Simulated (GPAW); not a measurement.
# Ballistic transport through graphene, current along zigzag, 2 cells wide; a C-C pair replaced by B-B, cheap and dear, part 2 of 2

Wanted: the zero-bias transmission of graphene, current along zigzag, 2 cells wide; a C-C pair replaced by B-B on a ladder of levels, with run times.

GPAW 26.7.0; GPAW LCAO, PAW setups; Landauer transmission from Green's functions with principal layers (ASE), zero bias.

So far, transmission at the Fermi level (one spin): step 2 (single-zeta polarised basis, PBE, GPAW) 0.0826; step 3 (basis sz(dzp), PBE, GPAW) 0.0820; step 4 (revPBE) 0.0825.

## (7) SCF mesh 2×1×2, broadening 1e-05

The SCF mesh sets the Fermi level of the repeated cell. The broadening keeps the Green's functions finite; too large a value absorbs electrons where channels are open and leaks them where none are.

This step: GPAW LCAO, PAW setups; Landauer transmission from Green's functions with principal layers (ASE), zero bias (GPAW 26.7.0).

run.py

```python
import json
import numpy as np
from ase import Atoms
from ase.transport.calculators import TransportCalculator
from gpaw import GPAW, FermiDirac
from gpaw.lcao.tools import get_lcao_hamiltonian
from scipy.linalg import eigh

# The junction with lead layers at both ends, along the third cell vector
device = Atoms(
    ['C', 'C', 'C', 'C', 'C', 'C', 'C', 'C', 'C', 'C', 'C', 'C', 'C', 'C', 'C', 'C', 'C', 'C', 'C', 'C', 'C', 'C', 'C', 'C', 'C', 'C', 'C', 'C', 'C', 'C', 'C', 'C', 'C', 'C', 'C', 'C', 'C', 'C', 'C', 'C', 'C', 'C', 'C', 'C', 'B', 'C', 'C', 'C', 'C', 'B', 'C', 'C', 'C', 'C', 'C', 'C', 'C', 'C', 'C', 'C', 'C', 'C', 'C', 'C', 'C', 'C', 'C', 'C', 'C', 'C', 'C', 'C', 'C', 'C', 'C', 'C', 'C', 'C', 'C', 'C', 'C', 'C', 'C', 'C', 'C', 'C', 'C', 'C', 'C', 'C', 'C', 'C', 'C', 'C', 'C', 'C'],
    positions=[
        [0.00000, 6.00000, 0.61500],
        [1.42028, 6.00000, 0.61500],
        [4.26084, 6.00000, 0.61500],
        [5.68113, 6.00000, 0.61500],
        [2.13042, 6.00000, 1.84500],
        [3.55070, 6.00000, 1.84500],
        [6.39127, 6.00000, 1.84500],
        [7.81155, 6.00000, 1.84500],
        [0.00000, 6.00000, 3.07500],
        [1.42028, 6.00000, 3.07500],
        [4.26084, 6.00000, 3.07500],
        [5.68113, 6.00000, 3.07500],
        [2.13042, 6.00000, 4.30500],
        [3.55070, 6.00000, 4.30500],
        [6.39127, 6.00000, 4.30500],
        [7.81155, 6.00000, 4.30500],
        [0.00000, 6.00000, 5.53500],
        [1.42028, 6.00000, 5.53500],
        [4.26084, 6.00000, 5.53500],
        [5.68113, 6.00000, 5.53500],
        [2.13042, 6.00000, 6.76500],
        [3.55070, 6.00000, 6.76500],
        [6.39127, 6.00000, 6.76500],
        [7.81155, 6.00000, 6.76500],
        [0.00000, 6.00000, 7.99500],
        [1.42028, 6.00000, 7.99500],
        [4.26084, 6.00000, 7.99500],
        [5.68113, 6.00000, 7.99500],
        [2.13042, 6.00000, 9.22500],
        [3.55070, 6.00000, 9.22500],
[... 60 atom lines left out ...]
        [4.26084, 6.00000, 27.67500],
        [5.68113, 6.00000, 27.67500],
        [2.13042, 6.00000, 28.90500],
        [3.55070, 6.00000, 28.90500],
        [6.39127, 6.00000, 28.90500],
        [7.81155, 6.00000, 28.90500]],
    cell=[[8.52169, 0.0, 0.0], [0.0, 12.0, 0.0], [0.0, 0.0, 29.52]],
    pbc=True)

# One principal layer of the lead: the first 24 atoms of the device
lead = Atoms(
    ['C', 'C', 'C', 'C', 'C', 'C', 'C', 'C', 'C', 'C', 'C', 'C', 'C', 'C', 'C', 'C', 'C', 'C', 'C', 'C', 'C', 'C', 'C', 'C'],
    positions=[
        [0.00000, 6.00000, 0.61500],
        [1.42028, 6.00000, 0.61500],
        [4.26084, 6.00000, 0.61500],
        [5.68113, 6.00000, 0.61500],
        [2.13042, 6.00000, 1.84500],
        [3.55070, 6.00000, 1.84500],
        [6.39127, 6.00000, 1.84500],
        [7.81155, 6.00000, 1.84500],
        [0.00000, 6.00000, 3.07500],
        [1.42028, 6.00000, 3.07500],
        [4.26084, 6.00000, 3.07500],
        [5.68113, 6.00000, 3.07500],
        [2.13042, 6.00000, 4.30500],
        [3.55070, 6.00000, 4.30500],
        [6.39127, 6.00000, 4.30500],
        [7.81155, 6.00000, 4.30500],
        [0.00000, 6.00000, 5.53500],
        [1.42028, 6.00000, 5.53500],
        [4.26084, 6.00000, 5.53500],
        [5.68113, 6.00000, 5.53500],
        [2.13042, 6.00000, 6.76500],
        [3.55070, 6.00000, 6.76500],
        [6.39127, 6.00000, 6.76500],
        [7.81155, 6.00000, 6.76500]],
    cell=[[8.52169, 0.0, 0.0], [0.0, 12.0, 0.0], [0.0, 0.0, 7.38]],
    pbc=True)

settings = dict(mode='lcao', basis='szp(dzp)', xc='PBE', h=0.2,
                occupations=FermiDirac(0.1), maxiter=250,
                mixer=dict(beta=0.05, nmaxold=8, weight=100.0),
                convergence=dict(density=0.0001))
energies = np.arange(-1.5, 1.5 + 1e-9, 0.075)
eta = 1e-05
n1, n2 = 15, 1
# k and -k transmit alike, so half of the mesh across the current serves
mesh = [(i, j) for i in range(n1) for j in range(n2) if (i, j) <= (-i % n1, -j % n2)]
weights = np.array([1 if (i, j) == (-i % n1, -j % n2) else 2 for i, j in mesh]) / (n1 * n2)

# [... helper functions left out ...]
fermi_lead = ground_state(lead, (2, 1, 9), 'lead.txt')
fermi_device = ground_state(device, (2, 1, 2), 'device.txt')
# [... loop over the mesh left out, but for ...]
        # Shift the lead onto the potential of the device's first layer
        shift = ((H[:, 0, 0] - H0[:, 0, 0]) / S0[0, 0]).real.mean()
# [...]
kT = 8.617333e-5 * 77
bias = [0.1, 0.2, 0.5, 1.0, 1.5, 2.0]
# [... integrals and printing left out ...]
```

Run with:

```console
OMP_NUM_THREADS=1 OPENBLAS_NUM_THREADS=1 python run.py
```

The log of the run:

```text
basis functions: device 864, principal layer 216
Fermi level: lead -3.4748 eV, device -3.8057 eV; lead shifted by 0.0782 eV
largest coupling past the next layer 5.64e-15 eV, largest misfit of the first layer 0.105 eV
  E-E_F (eV)   T (one spin)  [channel counts left out]
    -1.500    9.8950e-01
    -1.425    9.1590e-01
    -1.350    9.9625e-01
    -1.275    7.7002e-01
    -1.200    7.4774e-01
    -1.125    7.2994e-01
    -1.050    6.0264e-01
    -0.975    6.0357e-01
    -0.900    5.4395e-01
    -0.825    4.7346e-01
    -0.750    4.7457e-01
    -0.675    3.9660e-01
    -0.600    3.4656e-01
    -0.525    3.4789e-01
    -0.450    3.1458e-01
    -0.375    2.1673e-01
[...]
0.975    3.9704e-01
     1.050    4.3145e-01
     1.125    4.6984e-01
     1.200    5.0936e-01
     1.275    5.5335e-01
     1.350    5.9991e-01
     1.425    6.5083e-01
     1.500    7.0549e-01
conductance at 77 K: 0.081592 G0 a cell; thermopower -0.6876 uV/K
current from the zero-bias T(E) at 0.1 V: 0.63225 uA
current from the zero-bias T(E) at 0.2 V: 1.2649 uA
current from the zero-bias T(E) at 0.5 V: 3.7793 uA
current from the zero-bias T(E) at 1.0 V: 11.493 uA
current from the zero-bias T(E) at 1.5 V: 23.763 uA
current from the zero-bias T(E) at 2.0 V: 40.814 uA
```

Elapsed: 19 min, on 1 thread of Arm Neoverse V1, shared host; peak memory 2.9 GiB.

The run finished with changed settings (scf_mesh = [2, 1, 2] and eta = 1e-05); it serves as a test.

The two runs compared:

| quantity | this run | sound run | difference |
| --- | --- | --- | --- |
| conductance (G₀) | 0.081592 | 0.082594 | -0.00100 |
| largest coupling past the next principal layer (eV) | 5.635e-15 | 4.685e-15 | 9.5e-16 |
| largest misfit of the first principal layer (eV) | 0.10499 | 0.10378 | 0.00121 |
| shift that aligns the lead (eV) | 0.078183 | 0.17439 | -0.0962 |
| transmission at the Fermi level (one spin) | 0.081588 | 0.082562 | -9.7e-4 |

The two runs differ clearly in the shift that aligns the lead: 0.0782 eV against 0.174 eV.

## (8) Summary of results

| Item | Value |
| --- | --- |
| conductance | 0.0826 G₀ |
| transmission at the Fermi level, mean of the spins | 0.0826 |

In the szp basis the junction conducts 0.0826 G₀ at 77 K, with T = 0.0826 a spin at the Fermi level; the sz basis reaches that conductance within 10 %. Measured against the first run (szp), the nearest curve is that of szp-revPBE (r.m.s. 0.0033) and the farthest that of sz (0.045). Over the compared runs wall time goes from 224 s (sz) to 1256 s (szp), on a shared host. The geometry was built from estimated bond lengths and not relaxed, so the numbers describe this model structure. The lead has few or no channels at the Fermi level, so conductance and thermopower hang on where the repeated cell puts that level and are no property of an undoped device. The lead had to be shifted by 0.17 eV to meet the junction cell, whose ends are therefore not quite neutral; features of T(E) can be displaced by about as much. The currents use the zero-bias T(E) throughout, which holds only while the bias is small against the distance to the nearest feature. The energy step is wider than the thermal energy, so the conductance and thermopower rest on interpolation of T(E).

[Logs are printed without paths, hosts, clocks, repeated set-up lines and the standing remarks that a program may print on its own settings, such as how far it seeks lower states.]

[Hosts, paths, dates, database ids (printed as entryN), source tags and the programs' standing remarks are cut or masked in the printed files.]
